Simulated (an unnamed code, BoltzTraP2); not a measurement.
**Band extrema and thermoelectric coefficients of LaSb (invented, started as zincblende)**

How do electrons and holes move in LaSb (invented, started as zincblende)? Find the band edges, their curvature and the transport coefficients against doping.

Main program and level: unnamed code; DFT PBE, scalar-relativistic, plane waves, PAW.

## (1) The starting structure

Symmetry: F-43m, No. 216, cubic system. Conventional cell: a = 8.060 Å, b = 8.060 Å, c = 8.060 Å, α = 90.00°, β = 90.00°, γ = 90.00°. Nearest to La lie 4 Sb at 3.49 Å. Nearest to Sb lie 4 La at 3.49 Å. Farther neighbours are not listed.

## (2) A first look on a coarse mesh

A cheap first run: it tells metal from semiconductor and sets the mesh and the occupations of what follows.

input.yaml reads:

```yaml
crystal:
  lattice:
    - [0.0, 4.0299, 4.0299]
    - [4.0299, 0.0, 4.0299]
    - [4.0299, 4.0299, 0.0]
  atoms:
    - { symbol: La, position: [0.0, 0.0, 0.0] }
    - { symbol: Sb, position: [0.75, 0.75, 0.75] }
kpoints:
  mp_grid: { grid: [4, 4, 4] }
hamiltonian:
  xc: pbe
scf:
  occupations: { method: gaussian, width: 0.1 }
output:
  forces: true
  stress: true
  eigenvalues: true
```

On the command line:

```
$ dft run input.yaml --threads 2 --pin off --max-ram 5120MiB --backend cpu --events-out ev --progress --plain --runs-dir out
```

Numbers of over 12 decimals in the logs are rounded to 6 here.

Output:

```text
Engine: dft, aarch64-unknown-linux-gnu
Pseudopotentials: kind: paw
Pseudopotential: La, paw, valence charge 11, recommended cutoff 420 eV (normal), La.paw
Pseudopotential: Sb, paw, valence charge 15, recommended cutoff 420 eV (normal), Sb.paw
Functional definition: PBE
  parameter kappa = 0.804
  parameter beta = 0.066725
  exchange = pbe_x(kappa = kappa, mu = beta*pi^2/3)
  correlation = pbe_c(beta = beta)
Crystal: 2 atoms, lattice volume = 130.892 Å³
Basis set: ecut = 420 eV, 2637 PW (Γ), exchange–correlation on 80×80×80 points (8 copies of the dense FFT grid, shifted against one another)
Bands: 17, of which v1, the nominal top of the filled ones, is band 13 counted from 1 (12 counted from 0)
Symmetry: 24 space group operations
Space group: F-43m (ITA 216), of the structure as read, at distance tolerance 5.1e-5 Å
k-points: 8 of 64 (time reversal used)
Non-local potential: La, projectors of the file, l = 0: 3, l = 1: 2, l = 2: 2, l = 3: 3
Non-local potential: Sb, projectors of the file, l = 0: 2, l = 1: 2, l = 2: 2, l = 3: 2
PAW form: soft (Blöchl's): semilocal exchange-correlation on the pseudo side does not see the compensation charge
PAW one-centre angular grid: La, 590 points (default); XC on 64 Gauss nodes
PAW one-centre angular grid: Sb, 590 points (default); XC on 64 Gauss nodes
Initial density: superposition of atomic densities (neutral atoms: chi_scale 0, normalization atom), corrected by the library's trained network
Initial wavefunctions: pseudopotential atomic-orbital guess
Functional: x = pbe(κ = 0.804, μ = 0.219515), c = pbe(β = 0.066725)
SCF iter   1: F=—  HF=-12735.324871 eV  |F-HF|=—  |Δ(HF+E_count)|=         —  Δρ=4.98e-3  dr2=5.95e-2  ethr=1.77e-3  ⟨swp⟩=4.0  Hψ=548  notcnv=0
preconditioner: auto → none  [insulator: Δε(μ)=1.395 eV  Ē_g=3.765 eV  σ=0.100 eV  W_gap=1.00  n_scr=14 (ndim 8)  ℏωp=9.2 eV  f_vac=0.177  D(μ)=0.00/eV (n_scr^D=0)  ε∞_Penn≈6.9]
SCF iter   2: F=—  HF=-12735.327976 eV  |F-HF|=—  |Δ(HF+E_count)|=   3.10e-3  Δρ=4.48e-3  dr2=7.81e-2  ethr=2.29e-4  ⟨swp⟩=3.1  Hψ=384  notcnv=0
SCF iter   3: F=—  HF=-12735.312528 eV  |F-HF|=—  |Δ(HF+E_count)|=   1.54e-2  Δρ=1.03e-3  dr2=1.02e-3  ethr=2.29e-4  ⟨swp⟩=3.0  Hψ=248  notcnv=0
SCF iter   4: F=—  HF=-12735.314188 eV  |F-HF|=—  |Δ(HF+E_count)|=   1.66e-3  Δρ=1.00e-3  dr2=1.61e-3  ethr=3.94e-6  ⟨swp⟩=2.6  Hψ=293  notcnv=0
SCF iter   5: F=—  HF=-12735.313547 eV  |F-HF|=—  |Δ(HF+E_count)|=   6.42e-4  Δρ=1.68e-4  dr2=3.33e-5  ethr=3.94e-6  ⟨swp⟩=2.1  Hψ=281  notcnv=0
SCF iter   6: F=—  HF=-12735.313600 eV  |F-HF|=—  |Δ(HF+E_count)|=   5.31e-5  Δρ=1.16e-4  dr2=2.02e-5  ethr=1.28e-7  ⟨swp⟩=2.0  Hψ=235  notcnv=0
SCF iter   7: F=—  HF=-12735.313595 eV  |F-HF|=—  |Δ(HF+E_count)|=   5.26e-6  Δρ=4.50e-5  dr2=2.91e-6  ethr=7.76e-8  ⟨swp⟩=2.9  Hψ=240  notcnv=0
SCF iter   8: F=-12735.313594 eV  HF=-12735.313594 eV  |F-HF|=2.56e-8  |Δ(HF+E_count)|=   6.97e-7  Δρ=3.86e-6  dr2=3.21e-8  ethr=3.85e-10  ⟨swp⟩=8.1  Hψ=951  notcnv=0
SCF 1 converged in 8 iterations: F = -12735.313594 eV  dr2 = 3.21e-8
  greatest PAW one-centre occupation: 0.995 electrons in one spin orbital (limit 2), on the Sb atom at site 1 (counted from 0), in its partial waves of l = 2
SCF converged after 8 iterations
Free energy (F): -12735.313594 eV
Harris-Foulkes:  -12735.313594 eV  (|F-HF|=2.56e-8)
Internal energy: -12735.313594 eV  (E = F + TS)
E sigma→0 (E₀):  -12735.313594 eV
Fermi energy:    3.572310 eV
--- Per-component energies (eV) ---
  E_band       = -376.811283
  E_kinetic    = 389.989721
  E_local      = -2901.457676  (includes V_loc(G=0)·N_el)
  E_nonlocal   = 459.227451
  E_hartree    = 1237.014866
  E_xc         = -272.881158
  E_vxc        = -237.186448  (∫ρ·V_xc dr)
  E_paw        = -9993.706691  (= ΣΔE_a)
  E_vpaw       = -561.412839  (= ΣTr[D̂ρ^β])
  E_aug_tail   = -0.000002  (compensation charges beyond the density's cutoff)
  E_ewald      = -1653.500106
  E_smearing   = -0.000000  (= −TS)
  E_closure    = 0.000000  (closes the sum)
  Σ components = -12735.313594   (vs F -12735.313594, Δ=0.00e0)
--- Forces (eV/Å), atoms counted from 1 ---
  atom   1  La     0.00000000    -0.00000000    -0.00000000
  atom   2  Sb     0.00000000    -0.00000000    -0.00000000
  max |Σ_I F_I| component: 1.67e-16 eV/Å
--- Stress (GPa, compression-positive) ---
       -5.315452       0.000000      -0.000000
       -0.000000      -5.315452       0.000000
       -0.000000       0.000000      -5.315452
  P = ⅓ Tr σ = -5.3155 GPa (-53.155 kbar)
--- Band table (eV; the first three rows and the last of 8) ---
  k-point 0: bands = [... 9 lower, -4.2929, 2.4865, 2.4865, 2.4865, 4.1492, 4.3231, 4.3231, 4.3231]
  k-point 1: bands = [... 9 lower, -4.1979, 2.1927, 2.5882, 2.5882, 4.2651, 4.3118, 4.3142, 4.3142]
  k-point 2: bands = [... 9 lower, -4.1026, 2.1108, 2.6781, 2.6781, 4.2827, 4.3030, 4.3030, 4.3042]
  k-point 7: bands = [... 9 lower, -4.0398, 2.2880, 2.4189, 2.9771, 4.2925, 4.3053, 4.3055, 4.3110]
```

It took 1.1 s on 2 threads of Arm Neoverse V2, shared host; peak memory 0.34 GiB.

The column dr2 measures how far the density is from self-consistency, as an energy; F and HF (Harris–Foulkes) agree once it is small.

Numbers from this step:

```
free energy                         : -12735.3136 eV
pressure                            : -5.315 GPa
energy per atom                     : -6367.6568 eV
volume per atom                     : 65.45 Å³
VBM k                               : 0.25, -0.5, -0.25
CBM k                               : 0, 0, 0
gap on the ground-state mesh        : 1.172 eV
direct gap on the ground-state mesh : 1.315 eV
```

The cell starts stretched (-5.3 GPa), and the mesh shows a gap of 1.17 eV.

## (3) Relaxation

Band edges move by tens of meV for each per cent of volume, so cell and ions are relaxed before anything is read from the bands.

input.yaml, the sections that differ from step 2:

```yaml
kpoints:
  mp_grid: { grid: [6, 6, 6] }
scf:
  occupations: { method: gaussian, width: 0.02 }
output:
  forces: true
  stress: true
  eigenvalues: true
  write_density: true
  write_potential: true
  elf: true
  volumetric_format: npy
relax:
  adjacent_minimum: "off"
  f_tol: 0.005
  max_steps: 80
  cell: { stress_tol: 0.05 }
# crystal, hamiltonian: as in step 2
```

Output:

```text
[...]
Crystal: 2 atoms, lattice volume = 130.892 Å³
Basis set: ecut = 420 eV, 2637 PW (Γ), exchange–correlation on 80×80×80 points (8 copies of the dense FFT grid, shifted against one another)
Bands: 17, of which v1, the nominal top of the filled ones, is band 13 counted from 1 (12 counted from 0)
Symmetry: 24 space group operations
[...]
k-points: 16 of 216 (time reversal used)
[...]
SCF iter   1: F=—  HF=-12735.324989 eV  |F-HF|=—  |Δ(HF+E_count)|=         —  Δρ=4.99e-3  dr2=6.03e-2  ethr=1.77e-3  ⟨swp⟩=5.0  Hψ=1208  notcnv=0
[...]
SCF iter   8: F=-12735.313934 eV  HF=-12735.313934 eV  |F-HF|=4.83e-8  |Δ(HF+E_count)|=   8.52e-7  Δρ=5.50e-6  dr2=5.60e-8  ethr=3.85e-10  ⟨swp⟩=13.6  Hψ=2632  notcnv=0
SCF 1 converged in 8 iterations: F = -12735.313934 eV  dr2 = 5.60e-8
[...]
relax step   1: F+E_penalty+E_count = -12735.31393432 eV  Δ(F+E_penalty+E_count) = +0.000e0 eV  max|allowed force component| = 6.476e-17 eV/Å  Δτ_max = 0.0000 Å  P = -5.314 GPa  Ω = 130.892 Å³  (8 SCF iters, dr2 threshold 1.00e-7 eV, accepted)
Crystal: 2 atoms, lattice volume = 112.667 Å³
Basis set: ecut = 420 eV, 2229 PW (Γ), exchange–correlation on 80×80×80 points (8 copies of the dense FFT grid, shifted against one another)
[...]
iter 1 solved again at ethr=1.17e-4 eV; its pass at ethr=3.10e-3 eV (dr2=3.04e-2 eV) is discarded
[...]
SCF iter   6: F=-12735.842631 eV  HF=-12735.842631 eV  |F-HF|=3.54e-8  |Δ(HF+E_count)|=   3.42e-6  Δρ=9.61e-6  dr2=1.95e-7  ethr=7.69e-10  ⟨swp⟩=11.6  Hψ=2506  notcnv=0
SCF 2 converged in 6 iterations: F = -12735.842631 eV  dr2 = 1.95e-7
relax step   2: F+E_penalty+E_count = -12735.84263121 eV  Δ(F+E_penalty+E_count) = -5.287e-1 eV  max|allowed force component| = 2.313e-17 eV/Å  Δτ_max = 0.0000 Å  P = -3.673 GPa  Ω = 112.667 Å³  energy of the carried Pulay correction = +9.264e-4 eV  (6 SCF iters, dr2 threshold 2.00e-7 eV, accepted)
Crystal: 2 atoms, lattice volume = 96.218 Å³
Basis set: ecut = 420 eV, 1893 PW (Γ), exchange–correlation on 80×80×80 points (8 copies of the dense FFT grid, shifted against one another)
[...]
SCF iter   6: F=-12736.053384 eV  HF=-12736.053384 eV  |F-HF|=6.91e-8  |Δ(HF+E_count)|=   2.90e-6  Δρ=1.21e-5  dr2=1.94e-7  ethr=7.69e-10  ⟨swp⟩=11.1  Hψ=2657  notcnv=0
SCF 3 converged in 6 iterations: F = -12736.053384 eV  dr2 = 1.94e-7
relax step   3: F+E_penalty+E_count = -12736.05338401 eV  Δ(F+E_penalty+E_count) = -2.108e-1 eV  max|allowed force component| = 2.776e-17 eV/Å  Δτ_max = 0.0000 Å  P = +0.119 GPa  Ω = 96.218 Å³  energy of the carried Pulay correction = +1.891e-3 eV  (6 SCF iters, dr2 threshold 2.00e-7 eV, accepted)
[...]
relax step   4: F+E_penalty+E_count = -12736.05347680 eV  Δ(F+E_penalty+E_count) = -9.279e-5 eV  max|allowed force component| = 1.677e-17 eV/Å  Δτ_max = 0.0000 Å  P = -0.031 GPa  Ω = 96.662 Å³  energy of the carried Pulay correction = +1.863e-3 eV  (5 SCF iters, dr2 threshold 3.57e-8 eV, accepted)
Basis set: ecut = 420 eV, 1917 PW (Γ), exchange–correlation on 72×72×72 points (8 copies of the dense FFT grid, shifted against one another)
[...]
SCF iter   1: F=—  HF=-12736.051808 eV  |F-HF|=—  |Δ(HF+E_count)|=         —  Δρ=1.43e-4  dr2=2.00e-6  ethr=1.76e-6  ⟨swp⟩=3.0  Hψ=2038  notcnv=0
eigensolver tolerance schedule: the retry pair's looser diagonalisation over-reported the residual by 226.99 of it (diagonalisation noise at 0.15 of the residual, at the tolerance the schedule requests for it); recorded, not acted on — ethr = c·dr2/N_el stays at c = 1.0e-1
[...]
SCF iter   2: F=—  HF=-12736.051817 eV  |F-HF|=—  |Δ(HF+E_count)|=   8.52e-6  Δρ=7.33e-5  dr2=5.45e-7  ethr=7.70e-9  ⟨swp⟩=2.2  Hψ=485  notcnv=0
[...]
SCF iter   8: F=-12736.051820 eV  HF=-12736.051820 eV  |F-HF|=3.64e-12  |Δ(HF+E_count)|=  7.28e-12  Δρ=1.09e-8  dr2=1.74e-13  ethr=1.00e-12  ⟨swp⟩=6.1  Hψ=1219  notcnv=0
SCF 5 converged in 8 iterations: F = -12736.051820 eV  dr2 = 1.74e-13
relax step   5: F+E_penalty+E_count = -12736.05181972 eV  Δ(F+E_penalty+E_count) = +1.657e-3 eV  max|allowed force component| = 2.602e-17 eV/Å  Δτ_max = 0.0000 Å  P = -0.038 GPa  Ω = 96.662 Å³  stress off target by 3.84e-2 GPa  SCF on the basis re-selected at this cell (its energy is not comparable with the rows above)  (8 SCF iters)
basis re-selected at this cell: Δ(F+E_penalty+E_count) = +1.657e-3 eV, ΔP = -0.007 GPa vs the last step (what re-selecting the basis moved, of the pressure what is left beyond the Pulay correction that the steps carried, after the strain that the cell walked since its last selection, with what the two solves' SCF thresholds leave and, on support functions, any second-order correction that the steps lacked; it is no measure of the basis error at this ecutwfc). The dense FFT grid was sized anew with the basis: this SCF ran on 36×36×36 points, the steps before it on 40×40×40, so part of this shift can come from that change (see relax.cell in the input reference). [rest of the remark cut]
SCF converged after 8 iterations
Free energy (F): -12736.051820 eV
[...]
Internal energy: -12736.051820 eV  (E = F + TS)
E sigma→0 (E₀):  -12736.051820 eV
Fermi energy:    6.044530 eV
[...]
--- Stress (GPa, compression-positive) ---
       -0.038365      -0.000000      -0.000000
       -0.000000      -0.038365      -0.000000
       -0.000000      -0.000000      -0.038365
  P = ⅓ Tr σ = -0.0384 GPa (-0.384 kbar)
--- Band table (eV; the first three rows and the last of 16) ---
  k-point 0: bands = [... 9 lower, -2.4104, 4.4711, 4.4711, 4.4711, 6.9652, 7.4957, 7.4957, 7.4957]
  k-point 1: bands = [... 9 lower, -2.3013, 4.2691, 4.5572, 4.5572, 7.1936, 7.4658, 7.4658, 7.4850]
  k-point 2: bands = [... 9 lower, -2.0865, 4.1328, 4.7121, 4.7121, 7.3323, 7.4183, 7.4183, 7.4606]
  k-point 15: bands = [... 9 lower, -1.8333, 4.0412, 4.8423, 5.3762, 6.7128, 7.4009, 7.4361, 7.4866]
--- Relaxed structure (4 steps of the walk, 4 accepted, 1 SCFs on fresh bases) ---
  F+E_penalty+E_count = -12736.05181972 eV   max|allowed force component| = 2.602e-17 eV/Å   (the final SCF, on the basis selected at the relaxed cell)
  cell:  # Å, volume = 96.6619 Å³
    - [0, 3.642574, 3.642574]
    - [3.642574, 0, 3.642574]
    - [3.642574, 3.642574, 0]
  atoms:
    - { symbol: La, position: [0, 0, 0] }
    - { symbol: Sb, position: [0.75, 0.75, 0.75] }
```

Elapsed: 12 s, on 2 threads; peak memory 0.38 GiB; 22 s of CPU time.

The steps of the relaxation:

| step | energy less that of the first step (eV) | largest force component (eV/Å) | pressure (GPa) | volume (Å³) |
| --- | --- | --- | --- | --- |
| 1 | 0.0000 | 0.0000 | -5.31 | 130.89 |
| 2 | -0.5287 | 0.0000 | -3.67 | 112.67 |
| 3 | -0.7395 | 0.0000 | 0.12 | 96.22 |
| 4 | -0.7395 | 0.0000 | -0.03 | 96.66 |
| 5* | -0.7379 | 0.0000 | -0.04 | 96.66 |

Relaxation steps marked * repeat the geometry before them on a plane-wave basis chosen anew for their cell, so energy and pressure can jump there.

Forces are held to the 24 operations that the run works with; a distortion that breaks them can't arise in this run.

| conventional cell, symmetrised | before | after | change |
| --- | --- | --- | --- |
| a (Å) | 8.060 | 7.285 | -9.6 % |
| b (Å) | 8.060 | 7.285 | -9.6 % |
| c (Å) | 8.060 | 7.285 | -9.6 % |
| volume (Å³/atom) | 65.45 | 48.33 | -26.2 % |

Final coordinates:

```xyz
2
Lattice="0.0000 3.6426 3.6426 3.6426 0.0000 3.6426 3.6426 3.6426 0.0000" Properties=species:S:1:pos:R:3 pbc="T T T"
La    0.0000    0.0000    0.0000
Sb    5.4639    5.4639    5.4639
```

This step gave:

```yaml
free_energy: -12736.0518 eV
pressure: -0.03836 GPa
energy_per_atom: -6368.0259 eV
volume_per_atom: 48.33 Å³
vbm_k: 0.1667, -0.5, -0.3333
cbm_k: 0.1667, -0.5, -0.3333
gap_on_the_ground_state_mesh: 1.337 eV
direct_gap_on_the_ground_state_mesh: 1.337 eV
```

Electrostatic potential energy in the ac plane of the cell as run, not the conventional one, at fractional y = 0.000, with atoms of La within 0.2 Å of it. With pseudopotentials it is smooth inside the atoms' cores, unlike the true potential.

Ten even steps from '_' (-41 eV) to '@' (9 eV), each cell a mean:
```
--..__++%%@@@@@@@@@@%%##::__
____..++%%@@@@@@@@@@@@%%**::
==--==**%%@@@@%%%%%%@@@@%%##
%%######%%@@@@%%####%%@@@@%%
@@%%%%%%@@@@@@@@%%####%%@@@@
@@@@@@@@@@@@@@@@%%%%##%%@@@@
@@@@@@@@@@@@@@@@@@@@%%%%@@@@
@@@@@@@@@@@@@@@@@@@@@@@@@@@@
@@@@@@@@@@@@@@@@@@@@@@@@@@@@
@@@@@@@@@@@@@@@@@@@@%%%%%%%%
##%%@@@@@@@@@@@@@@%%##**++++
::**%%@@@@@@@@@@@@%%##==..__
__..**%%@@@@@@@@@@%%##--__..
++__::##@@@@@@@@@@@@%%==__--
```
Columns run along a (5.2 Å; values clipped at the 3rd and 97th percentile), rows up along c (5.2 Å). Atoms in or near the plane, at fractional coordinates: La at (0.00, 0.00).

Valence density in the ac plane of the cell as run, not the conventional one, at fractional y = 0.000, with atoms of La within 0.2 Å of it. It is the smooth field of the valence electrons, not physical close to the nuclei.

Ten even steps from '0' (0.0 e/Å³) to '9' (1.7 e/Å³), each cell a mean:
```
89831000000279
99841001110137
56531111111112
12210011221100
00000001222110
00000001122110
00000000111110
00000000001100
00000000000100
00000000000111
20000000001343
63000000002588
97300000002699
89620000001598
```
Columns run along a (5.2 Å), rows up along c (5.2 Å). Atoms in or near the plane, at fractional coordinates: La at (0.00, 0.00).

ELF in the ac plane of the cell as run, not the conventional one, at fractional y = 0.000, with atoms of La within 0.2 Å of it. It is the smooth field of the valence electrons, not physical close to the nuclei.

Values, 14 rows by 14 columns, each cell a mean:
```
0.14 0.38 0.77 0.62 0.24 0.36 0.65 0.72 0.68 0.47 0.24 0.48 0.78 0.52
0.73 0.74 0.81 0.66 0.29 0.37 0.66 0.70 0.69 0.67 0.48 0.29 0.53 0.78
0.77 0.85 0.82 0.59 0.27 0.37 0.65 0.63 0.57 0.60 0.64 0.48 0.29 0.48
0.33 0.54 0.57 0.37 0.19 0.36 0.65 0.60 0.48 0.47 0.55 0.64 0.48 0.24
0.17 0.13 0.15 0.12 0.12 0.35 0.66 0.64 0.49 0.43 0.47 0.60 0.67 0.47
0.42 0.13 0.04 0.03 0.08 0.32 0.64 0.71 0.60 0.49 0.48 0.57 0.69 0.68
0.63 0.34 0.09 0.03 0.06 0.24 0.57 0.71 0.71 0.64 0.60 0.63 0.70 0.72
0.60 0.43 0.18 0.05 0.04 0.12 0.36 0.57 0.64 0.66 0.65 0.65 0.66 0.65
0.33 0.26 0.15 0.06 0.03 0.05 0.12 0.24 0.32 0.35 0.36 0.37 0.37 0.36
0.15 0.09 0.06 0.04 0.03 0.03 0.04 0.06 0.08 0.12 0.19 0.27 0.29 0.24
0.46 0.21 0.06 0.03 0.04 0.06 0.05 0.03 0.03 0.12 0.37 0.59 0.66 0.62
0.81 0.67 0.28 0.06 0.06 0.15 0.18 0.09 0.04 0.15 0.57 0.82 0.81 0.77
0.58 0.84 0.67 0.21 0.09 0.26 0.43 0.34 0.13 0.13 0.54 0.85 0.74 0.38
0.07 0.58 0.81 0.46 0.15 0.33 0.60 0.63 0.42 0.17 0.33 0.77 0.73 0.14
```
Columns run along a (5.2 Å), rows up along c (5.2 Å). Atoms in or near the plane, at fractional coordinates: La at (0.00, 0.00).

## (4) Relaxation

This relaxation starts from the cell in which the run before ended, with a plane-wave basis chosen for that cell.

input.yaml, the sections that differ from step 3:

```yaml
crystal:
  lattice:
    - [0.0, 3.6425743151, 3.6425743151]
    - [3.6425743151, 0.0, 3.6425743151]
    - [3.6425743151, 3.6425743151, 0.0]
  atoms:
    - { symbol: La, position: [0.0, 0.0, 0.0] }
    - { symbol: Sb, position: [0.75, 0.75, 0.75] }
output:
  forces: true
  stress: true
  eigenvalues: true
# kpoints, hamiltonian, scf, relax: as in step 3
```

Output:

```text
[...]
Crystal: 2 atoms, lattice volume = 96.662 Å³
Basis set: ecut = 420 eV, 1917 PW (Γ), exchange–correlation on 72×72×72 points (8 copies of the dense FFT grid, shifted against one another)
Bands: 17, of which v1, the nominal top of the filled ones, is band 13 counted from 1 (12 counted from 0)
Symmetry: 24 space group operations
[...]
k-points: 16 of 216 (time reversal used)
[...]
k-point 15: bands = [... 9 lower, -1.8333, 4.0412, 4.8423, 5.3762, 6.7128, 7.4009, 7.4361, 7.4866]
--- Relaxed structure (1 steps of the walk, 1 accepted, 1 SCFs on fresh bases) ---
[...]
cell:  # Å, volume = 96.6619 Å³
    - [0.0, 3.6425743151, 3.6425743151]
    - [3.6425743151, 0.0, 3.6425743151]
    - [3.6425743151, 3.6425743151, 0.0]
  atoms:
    - { symbol: La, position: [0.0, 0.0, 0.0] }
    - { symbol: Sb, position: [0.75, 0.75, 0.75] }
[key lines of the parts left out:]
SCF converged after 7 iterations
Free energy (F): -12736.051820 eV
Fermi energy:    6.044529 eV
P = ⅓ Tr σ = -0.0384 GPa (-0.384 kbar)
```

Run time: 3.4 s. Hardware: 2 threads; peak memory 0.35 GiB.

Little changed from the start: no atom moved by 0.005 Å and no cell edge by 0.1 %.

## (5) Tighter thresholds

The runs that follow take small differences, which need a base closer to rest than an ordinary relaxation gives.

input.yaml, the sections that differ from step 4:

```yaml
scf:
  occupations: { method: fixed }
relax:
  adjacent_minimum: "off"
  f_tol: 0.001
  max_steps: 60
  cell: { stress_tol: 0.01 }
# crystal, kpoints, hamiltonian, output: as in step 4
```

Output:

```text
[...]
Crystal: 2 atoms, lattice volume = 96.662 Å³
Basis set: ecut = 420 eV, 1917 PW (Γ), exchange–correlation on 72×72×72 points (8 copies of the dense FFT grid, shifted against one another)
Bands: 17, of which v1, the nominal top of the filled ones, is band 13 counted from 1 (12 counted from 0)
Symmetry: 24 space group operations
[...]
k-points: 16 of 216 (time reversal used)
[...]
k-point 15: bands = [... 9 lower, -1.8230, 4.0500, 4.8525, 5.3874, 6.7229, 7.4143, 7.4500, 7.5007]
--- Relaxed structure (3 steps of the walk, 3 accepted, 1 SCFs on fresh bases) ---
[...]
cell:  # Å, volume = 96.5472 Å³
    - [0, 3.641133, 3.641133]
    - [3.641133, 0, 3.641133]
    - [3.641133, 3.641133, 0]
  atoms:
    - { symbol: La, position: [0, 0, 0] }
    - { symbol: Sb, position: [0.75, 0.75, 0.75] }
[key lines of the parts left out:]
SCF converged after 7 iterations
Free energy (F): -12736.051830 eV
Fermi energy:    5.387445 eV
P = ⅓ Tr σ = 0.0001 GPa (0.001 kbar)
```

Elapsed: 6.3 s, on 2 threads; peak memory 0.34 GiB.

Little changed from the start: no atom moved by 0.005 Å and no cell edge by 0.1 %.

Numbers from this step:

```yaml
pressure: 7.99e-5 GPa
volume_per_atom: 48.27 Å³
gap_on_the_ground_state_mesh: 1.335 eV
direct_gap_on_the_ground_state_mesh: 1.335 eV
```

(Part 1 of 3 ends here.)

[Launcher and loader lines and one remark on files are left out of these logs.]

[Logs are printed without paths, hosts, clocks, repeated set-up lines and the standing remarks that a program may print on its own settings, such as how far it seeks lower states.]

[Hosts, paths, dates, database ids (printed as entryN), source tags and the programs' standing remarks are cut or masked in the printed files.]
